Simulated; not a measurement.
Consider 1T-SnBr2 under TiSi2P4, AA'.

The cell holds 10 atoms: 2 Br, 1 Sn, 4 P, 2 Si and 1 Ti. Its edges and angles: a = 3.609 Å, b = 3.609 Å, c = 34.925 Å, α = 90.0°, β = 90.0°, γ = 120.0°. Regions: layer 1: 1T-SnBr2, 3 atoms (2 Br and 1 Sn); layer 2: TiSi2P4, 7 atoms (4 P, 2 Si and 1 Ti). Vacuum lies along c.

```xyz
10
Lattice="3.6092 0.0000 0.0000 -1.8046 3.1257 0.0000 0.0000 0.0000 34.9247" Properties=species:S:1:pos:R:3
Br    1.8046    1.0419    9.0000
Sn    0.0000    0.0000   11.0686
Br    0.0000    2.0838   13.1429
P     0.0000    2.0838   16.7219
Si    0.0000    0.0000   17.6940
P     0.0000    0.0000   19.9391
Ti    0.0000    2.0838   21.3227
P     0.0000    0.0000   22.7064
Si    0.0000    0.0000   24.9518
P     0.0000    2.0838   25.9247
```

Level of theory: plane-wave DFT, PBE-D4, built-in PAW. Run with cutoff 420 eV, 18×18×1 k-mesh, smearing width 0.02585 eV, 2 layers, stack of 1T-SnBr2 under TiSi2P4, upper layer turned by 180°, PAW set soft 2. Semilocal functionals give gaps that are too small, and excitons are not included. The field series itself is without spin-orbit coupling. The outer anions sit over the metal atoms, one of several polytypes of such layers and not the lowest for every compound.

**Question.** Give the electronic bands at this level of theory.

The 68 valence electrons fill 34 bands exactly, which allows a gap. The path shows an indirect gap of 0.25 eV (valence top at Γ, conduction bottom at M). The least direct gap is 0.68 eV.

The electronic bands at the labelled points (eV, zero at the Fermi level of the run, which the smearing sets inside the gap):

| point | band 31 | band 32 | band 33 | band 34 | band 35 | band 36 | band 37 | band 38 |
| --- | --- | --- | --- | --- | --- | --- | --- | --- |
| Γ | -0.87 | -0.26 | -0.15 | -0.15 | 0.89 | 2.42 | 2.51 | 2.56 |
| halfway | -1.02 | -0.78 | -0.75 | -0.35 | 0.50 | 1.85 | 1.93 | 2.22 |
| M | -1.35 | -1.25 | -1.06 | -0.58 | 0.11 | 1.15 | 1.39 | 1.42 |
| halfway | -1.80 | -1.26 | -1.07 | -0.67 | 0.57 | 1.37 | 1.75 | 2.06 |
| K | -2.28 | -1.19 | -1.16 | -0.46 | 0.94 | 1.54 | 1.68 | 1.73 |
| halfway | -1.16 | -0.86 | -0.79 | -0.34 | 0.49 | 2.19 | 2.22 | 2.43 |
| Γ | -0.87 | -0.26 | -0.15 | -0.15 | 0.89 | 2.42 | 2.51 | 2.56 |

Wall times in the study that this comes from, which may hold more runs than are used here (TiSi2SnP4Br2, 10 atoms, cutoff 420 eV), all on 4 threads of Intel Xeon Platinum 8488C (Sapphire Rapids), shared host:

| run | level | k-mesh | runs | wall time |
| --- | --- | --- | --- | --- |
| cell relaxation | PBE-D4 | 12×12×1 | 1 | 3.2 min |
| SCF, bands and DOS | PBE-D4 | 18×18×1 | 2 | 42 to 51 s each |
| SCF and bands | PBE-D4 | 18×18×1 | 4 | 30 to 33 s each |
| relaxation of atoms | PBE-D4 | 12×12×1 | 2 | 29 to 32 s each |
| SCF and bands | PBE, spin-orbit | 12×12×1 | 2 | 2 to 2.4 min each |
| SCF and bands (altered settings) | PBE-D4 | 18×18×1 | 1 | 76 s |

[Logs are printed without paths, hosts, clocks, repeated set-up lines and the standing remarks that a program may print on its own settings, such as how far it seeks lower states.]

[Hosts, paths, dates, database ids (printed as entryN), source tags and the programs' standing remarks are cut or masked in the printed files.]

[Maps of the electrostatic potential energy from the program leave out the sawtooth potential of an applied field or a dipole correction, so their vacuum need not be flat; planar profiles and work functions include it.]
